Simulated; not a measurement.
# Li2O (111) on Ti(0001): work function and capacitance, part 5 of 5

Aim: how a film of Li2O (111) changes the work function of Ti(0001), and how thick it looks to a field.

Plane-wave DFT, PBEsol, built-in PAW.

So far, work function, upper face (eV): step 2 (the bare metal) 4.63; step 3 (25 atoms, units 1) 2.66; step 6 (34 atoms, units 2) 2.57; step 9 (43 atoms, units 3) 2.58.

### 10. Atoms held, 43 atoms, units 3, field 0.1 V/Å

input.yaml reads:

```yaml
crystal:
  lattice:
    - [5.6583213037, 7.0e-10, 0.0]
    - [-2.8291606525, 4.9002499914, 0.0]
    - [0.0, 0.0, 34.353594013]
  atoms:
    - { symbol: Ti, position: [0.1666666667, 0.3333333333, 0.2619813227] }
    - { symbol: Ti, position: [0.1666666667, 0.8333333333, 0.2619813227] }
    - { symbol: Ti, position: [0.6666666667, 0.3333333333, 0.2619813227] }
    - { symbol: Ti, position: [0.6666666667, 0.8333333333, 0.2619813227] }
    - { symbol: Ti, position: [0.0, 0.0, 0.3324833921] }
    - { symbol: Ti, position: [0.0, 0.5, 0.3324833921] }
    - { symbol: Ti, position: [0.5, 0.0, 0.3324833921] }
    - { symbol: Ti, position: [0.5, 0.5, 0.3324833921] }
    - { symbol: Ti, position: [0.1666666667, 0.3333333333, 0.4056060559] }
    - { symbol: Ti, position: [0.1587516925, 0.8334730316, 0.4012603292] }
    - { symbol: Ti, position: [0.6747213391, 0.3412483075, 0.4012603292] }
    - { symbol: Ti, position: [0.6665269684, 0.8252786609, 0.4012603292] }
    - { symbol: Ti, position: [-0.0141812327, -0.0044259389, 0.470474128] }
    - { symbol: Ti, position: [0.0097552938, 0.5141812327, 0.470474128] }
    - { symbol: Ti, position: [0.5, 0.0, 0.4609091687] }
    - { symbol: Ti, position: [0.5044259389, 0.4902447062, 0.470474128] }
    - { symbol: Li, position: [0.1666666667, 0.3333333333, 0.547287114] }
    - { symbol: Li, position: [0.5, 0.0, 0.5445656031] }
    - { symbol: Li, position: [0.8333333333, 0.6666666667, 0.5472047805] }
    - { symbol: O, position: [0.1636902838, 0.6636780093, 0.5654309914] }
    - { symbol: O, position: [0.4999877256, 0.3363097162, 0.5654309914] }
    - { symbol: O, position: [0.8363219907, 1.22744e-05, 0.5654309914] }
    - { symbol: Li, position: [0.1695703952, -0.0001880623, 0.5839517628] }
    - { symbol: Li, position: [0.5001880623, 0.6697584575, 0.5839517628] }
    - { symbol: Li, position: [0.8302415425, 0.3304296048, 0.5839517628] }
    - { symbol: Li, position: [0.1649314639, 0.664866595, 0.6229802517] }
    - { symbol: Li, position: [0.4999351311, 0.3350685361, 0.6229802517] }
    - { symbol: Li, position: [0.835133405, 6.48689e-05, 0.6229802517] }
    - { symbol: O, position: [0.1671420543, -1.38699e-05, 0.6419265997] }
    - { symbol: O, position: [0.5000138699, 0.6671559242, 0.6419265997] }
    - { symbol: O, position: [0.8328440758, 0.3328579457, 0.6419265997] }
    - { symbol: Li, position: [0.1666666667, 0.3333333333, 0.6611109275] }
    - { symbol: Li, position: [0.5, 0.0, 0.6609041702] }
    - { symbol: Li, position: [0.8333333333, 0.6666666667, 0.6611067635] }
    - { symbol: Li, position: [0.1670361517, -7.1296e-06, 0.6994216434] }
    - { symbol: Li, position: [0.5000071296, 0.6670432813, 0.6994216434] }
    - { symbol: Li, position: [0.8329567187, 0.3329638483, 0.6994216434] }
    - { symbol: O, position: [0.1666666667, 0.3333333333, 0.7188302676] }
    - { symbol: O, position: [0.5, 0.0, 0.7188498864] }
    - { symbol: O, position: [0.8333333333, 0.6666666667, 0.7188295908] }
    - { symbol: Li, position: [0.1665767522, 0.66657707, 0.7366449466] }
    - { symbol: Li, position: [0.5000003179, 0.3334232478, 0.7366449466] }
    - { symbol: Li, position: [0.83342293, -3.179e-07, 0.7366449466] }
kpoints:
  mp_grid: { grid: [6, 6, 1] }
hamiltonian:
  xc: pbesol
scf:
  occupations: { method: fermi_dirac, width: 0.1 }
  convergence: { dr2_threshold: 1.0e-10 }
efield:
  axis: 3
  dipole_correction: true
  ramp_position: 0.97
  ramp_width: 0.06
  amplitude: 0.1
output:
  write_potential: true
  write_density: true
  volumetric_format: npy
```

Started as:

```
> dft run input.yaml --threads 4 --pin off --max-ram 12288MiB --backend cpu --events-out ev --progress --plain --runs-dir out
```

Numbers of over 12 decimals in the logs are rounded to 6 here.

What it wrote:

```text
[...]
Crystal: 43 atoms, lattice volume = 952.529 Å³
Basis set: ecut = 420 eV, 18715 PW (Γ)
Bands: 193, of which v1, the nominal top of the filled ones, is band 150 counted from 1 (149 counted from 0)
Symmetry: 3 space group operations
[...]
k-points: 8 of 36 (time reversal used)
[...]
k-point 0: bands = [... 146 lower, 3.1320, 3.1597, 3.2287, 3.4985, 3.6167, 3.7425, 3.7425, 3.8651, ... 39 higher]
  k-point 1: bands = [... 146 lower, 3.1273, 3.1373, 3.2467, 3.3251, 3.4969, 3.5741, 3.5842, 3.6839, ... 39 higher]
  k-point 2: bands = [... 146 lower, 2.9915, 3.0372, 3.1243, 3.1412, 3.1693, 3.2314, 3.2605, 3.3697, ... 39 higher]
  k-point 7: bands = [... 146 lower, 2.6772, 2.6980, 2.7041, 2.7514, 2.7864, 2.8515, 3.0571, 3.0781, ... 39 higher]
[key lines of the parts left out:]
SCF converged after 27 iterations
Free energy (F): -48301.912441 eV
Fermi energy:    3.096081 eV
Dipole field:    D = 0.110450 V/Å  (p = 0.581412 e·Å, saw-weighted, corrected)
```

Run time: 6.1 min. Hardware: 4 threads of Arm Neoverse V1, shared host; peak memory 4 GiB.

The dipole is 0.581 e·Å.

### 11. Single point, 43 atoms, units 3, field -0.1 V/Å

Edit input.yaml of step 10 so:

```diff
@@ -61,3 +61,3 @@
   ramp_width: 0.06
-  amplitude: 0.1
+  amplitude: -0.1
 output:
```

What it wrote:

```text
[...]
Crystal: 43 atoms, lattice volume = 952.529 Å³
Basis set: ecut = 420 eV, 18715 PW (Γ)
Bands: 193, of which v1, the nominal top of the filled ones, is band 150 counted from 1 (149 counted from 0)
Symmetry: 3 space group operations
[...]
k-points: 8 of 36 (time reversal used)
[...]
k-point 0: bands = [... 146 lower, 3.3407, 3.3841, 3.4348, 3.7053, 3.8195, 3.9519, 3.9519, 4.0755, ... 39 higher]
  k-point 1: bands = [... 146 lower, 3.3356, 3.3460, 3.4601, 3.5295, 3.7031, 3.7832, 3.7921, 3.8941, ... 39 higher]
  k-point 2: bands = [... 146 lower, 3.2004, 3.2457, 3.3327, 3.3503, 3.3791, 3.4403, 3.4700, 3.5817, ... 39 higher]
  k-point 7: bands = [... 146 lower, 2.8869, 2.9072, 2.9123, 2.9609, 2.9959, 3.0605, 3.2663, 3.2884, ... 39 higher]
[key lines of the parts left out:]
SCF converged after 27 iterations
Free energy (F): -48301.849917 eV
Fermi energy:    3.306100 eV
Dipole field:    D = 0.008333 V/Å  (p = 0.043863 e·Å, saw-weighted, corrected)
```

The job ended after 5.3 min (4 threads; peak memory 4 GiB; 19 min of CPU time).

The dipole is 0.0439 e·Å.

### 12. Work function against thickness

This step: plane-wave DFT, PBEsol, built-in PAW; work function against the film's thickness.

The runs are now put side by side.

Work function, upper face against units of the film:

```
units of the film  work function, upper face (eV)
             0.00                            4.63
             1.00                            2.66
             2.00                            2.57
             3.00                            2.58
```

Dipole along the normal against units of the film:

```
units of the film  dipole along the normal (e·Å)
             0.00                       -0.00148
             1.00                          0.300
             2.00                          0.314
             3.00                          0.313
```

### 13. The same run with other settings

This step: plane-wave DFT, PBEsol, built-in PAW.

System of this step: 1 unit of Li2O (111) on Ti(0001). The cell holds 25 atoms: 16 Ti, 6 Li and 3 O. Cell: a = 5.658 Å, b = 5.658 Å, c = 29.019 Å, α = 90.0°, β = 90.0°, γ = 120.0°. Regions: metal, 16 atoms (16 Ti); film, 9 atoms (6 Li and 3 O). Vacuum lies along c. The cell carries charge +10.

An input spoilt on purpose, to show how the run answers: it repeats the earlier run at 0.1 V/Å, 1 unit with total_charge to 10, and scf.max_iter set to 50.

input.yaml reads:

```yaml
crystal:
  lattice:
    - [5.6583213037, 7.0e-10, 0.0]
    - [-2.8291606525, 4.9002499914, 0.0]
    - [0.0, 0.0, 29.0188775256]
  atoms:
    - { symbol: Ti, position: [0.1666666667, 0.3333333333, 0.3101429403] }
    - { symbol: Ti, position: [0.1666666667, 0.8333333333, 0.3101429403] }
    - { symbol: Ti, position: [0.6666666667, 0.3333333333, 0.3101429403] }
    - { symbol: Ti, position: [0.6666666667, 0.8333333333, 0.3101429403] }
    - { symbol: Ti, position: [0.0, 0.0, 0.3936058332] }
    - { symbol: Ti, position: [0.0, 0.5, 0.3936058332] }
    - { symbol: Ti, position: [0.5, 0.0, 0.3936058332] }
    - { symbol: Ti, position: [0.5, 0.5, 0.3936058332] }
    - { symbol: Ti, position: [0.1666666667, 0.3333333333, 0.4803602882] }
    - { symbol: Ti, position: [0.1579006399, 0.8332696063, 0.474927338] }
    - { symbol: Ti, position: [0.6753689664, 0.3420993601, 0.474927338] }
    - { symbol: Ti, position: [0.6667303937, 0.8246310336, 0.474927338] }
    - { symbol: Ti, position: [-0.016039697, -0.0047768781, 0.5575024259] }
    - { symbol: Ti, position: [0.0112628189, 0.516039697, 0.5575024259] }
    - { symbol: Ti, position: [0.5, 0.0, 0.544946023] }
    - { symbol: Ti, position: [0.5047768781, 0.4887371811, 0.5575024259] }
    - { symbol: Li, position: [0.1666666667, 0.3333333333, 0.6465617704] }
    - { symbol: Li, position: [0.5, 0.0, 0.6423928027] }
    - { symbol: Li, position: [0.8333333333, 0.6666666667, 0.6465895018] }
    - { symbol: O, position: [0.1632743019, 0.6631760833, 0.6679157857] }
    - { symbol: O, position: [0.4999017813, 0.3367256981, 0.6679157857] }
    - { symbol: O, position: [0.8368239167, 9.82187e-05, 0.6679157857] }
    - { symbol: Li, position: [0.1709914055, -6.51103e-05, 0.6882072125] }
    - { symbol: Li, position: [0.5000651103, 0.6710565158, 0.6882072125] }
    - { symbol: Li, position: [0.8289434842, 0.3290085945, 0.6882072125] }
kpoints:
  mp_grid: { grid: [6, 6, 1] }
hamiltonian:
  xc: pbesol
scf:
  occupations: { method: fermi_dirac, width: 0.1 }
  convergence: { dr2_threshold: 1.0e-10 }
  max_iter: 50
efield:
  axis: 3
  dipole_correction: true
  ramp_position: 0.9632
  ramp_width: 0.0609
  amplitude: 0.1
output:
  write_potential: true
  write_density: true
  volumetric_format: npy
total_charge: 10
```

What it wrote:

```text
Error: efield: with total_charge ≠ 0 without external_charges — the saw-weighted dipole of a charged cell depends on the ramp position (the isolated-slab reference a dipole correction restores does not exist for a charged slab), so the field energy is ill-defined under the jellium convention; neutralise the cell or drop the efield: block, which crystal.periodic lets a charged slab do
```

It took 0.03 s on 4 threads; peak memory 0.031 GiB.

The program refused the input before any cycle.

The program's message: “Error: efield: with total_charge ≠ 0 without external_charges — the saw-weighted dipole of a charged cell depends on the ramp position (the isolated-slab reference a dipole correction restores does no …”

The fault put into the input: a net charge in a cell with a dipole correction and no gate.

### 14. A changed input

An input spoilt on purpose, to show how the run answers: it repeats the earlier run at 0.1 V/Å, 1 unit with efield.axis from 3 to 2, and scf.max_iter set to 60.

Edit input.yaml of step 13 so:

```diff
@@ -38,5 +38,5 @@
   convergence: { dr2_threshold: 1.0e-10 }
-  max_iter: 50
+  max_iter: 60
 efield:
-  axis: 3
+  axis: 2
   dipole_correction: true
@@ -49,2 +49 @@
   volumetric_format: npy
-total_charge: 10
```

What it wrote:

```text
Engine: dft, aarch64-unknown-linux-gnu
Pseudopotentials: kind: paw
Pseudopotential: Ti, paw, valence charge 12, recommended cutoff 420 eV (normal), Ti.paw
Pseudopotential: Li, paw, valence charge 3, recommended cutoff 420 eV (normal), Li.paw
Pseudopotential: O, paw, valence charge 6, recommended cutoff 420 eV (normal), O.paw
Functional definition: PBEsol
  exchange = pbesol_x
  correlation = pbesol_c
Crystal: 25 atoms, lattice volume = 804.612 Å³
Basis set: ecut = 420 eV, 15793 PW (Γ)
Bands: 139, of which v1, the nominal top of the filled ones, is band 114 counted from 1 (113 counted from 0)
Symmetry: 1 space group operations
k-points: 20 of 36 (time reversal used)
Non-local potential: Ti, projectors of the file, l = 0: 3, l = 1: 2, l = 2: 3, l = 3: 1
Non-local potential: Li, projectors of the file, l = 0: 3, l = 1: 2, l = 2: 1
Non-local potential: O, projectors of the file, l = 0: 2, l = 1: 2, l = 2: 1
PAW form: soft (Blöchl's): semilocal exchange-correlation on the pseudo side does not see the compensation charge
PAW frozen core: Ti, regenerated for the run's functional, and the local potential with it (the file was generated under x = pbe(κ = 0.804, μ = 0.219515), c = pbe(β = 0.066725))
PAW frozen core: O, regenerated for the run's functional, and the local potential with it (the file was generated under x = pbe(κ = 0.804, μ = 0.219515), c = pbe(β = 0.066725))
PAW one-centre angular grid: Ti, 590 points (default); XC on 64 Gauss nodes
PAW one-centre angular grid: Li, 110 points (default); XC on 64 Gauss nodes
PAW one-centre angular grid: O, 110 points (default); XC on 64 Gauss nodes
Initial density: superposition of atomic densities (neutral atoms: chi_scale 0, normalization atom, screened)
Initial wavefunctions: pseudopotential atomic-orbital guess
Functional: x = pbesol(κ = 0.804, μ = 0.123457), c = pbesol(β = 0.046)
Error: efield: ion 4 (Ti) at fractional coordinate 0.0000 along the field axis lies inside the sawtooth ramp with 2 of the planes that the density is read on at each end, [0.9132, 0.0741] — the ramp must sit in vacuum (an ion there feels the fictitious reversed slope); set or move the ramp (efield.ramp_position / ramp_width) or move the geometry
```

Elapsed: 0.54 s, on 4 threads; peak memory 1.3 GiB.

The program refused the input before any cycle.

The program's message: “Error: efield: ion 4 (Ti) at fractional coordinate 0.0000 along the field axis lies inside the sawtooth ramp with 2 of the planes that the density is read on at each end, [0.9132, 0.0741] — the ramp m …”

The fault put into the input: the field along an axis without vacuum.

### 15. Outcome

```
work function of the strained metal : 4.63 eV
work function with 1 unit           : 2.66 eV
work function with 2 units          : 2.57 eV
work function with 3 units          : 2.58 eV
```

In words: The thickest film changes the work function by -2.05 eV, to 2.58 eV; no ε of the film was obtained. The change is set by the first layers and then levels off. A fall is what compression of the metal's electron tail, or electrons passing from film to metal, would give. In some field runs the program warns of electrons in the vacuum, so the response of those films is left out. Film thickness counts from the metal's top layer to the film's top atom, and the fit includes the thinnest film, which has no interior. There is no dispersion term, so a weakly bound film may sit too far out, which weakens the change of the work function. The metal is strained by -4.1 % against its tabulated lattice to fit the film, and one registry was run.

[Logs are printed without paths, hosts, clocks, repeated set-up lines and the standing remarks that a program may print on its own settings, such as how far it seeks lower states.]

[Hosts, paths, dates, database ids (printed as entryN), source tags and the programs' standing remarks are cut or masked in the printed files.]

[Maps of the electrostatic potential energy from the program leave out the sawtooth potential of an applied field or a dipole correction, so their vacuum need not be flat; planar profiles and work functions include it.]
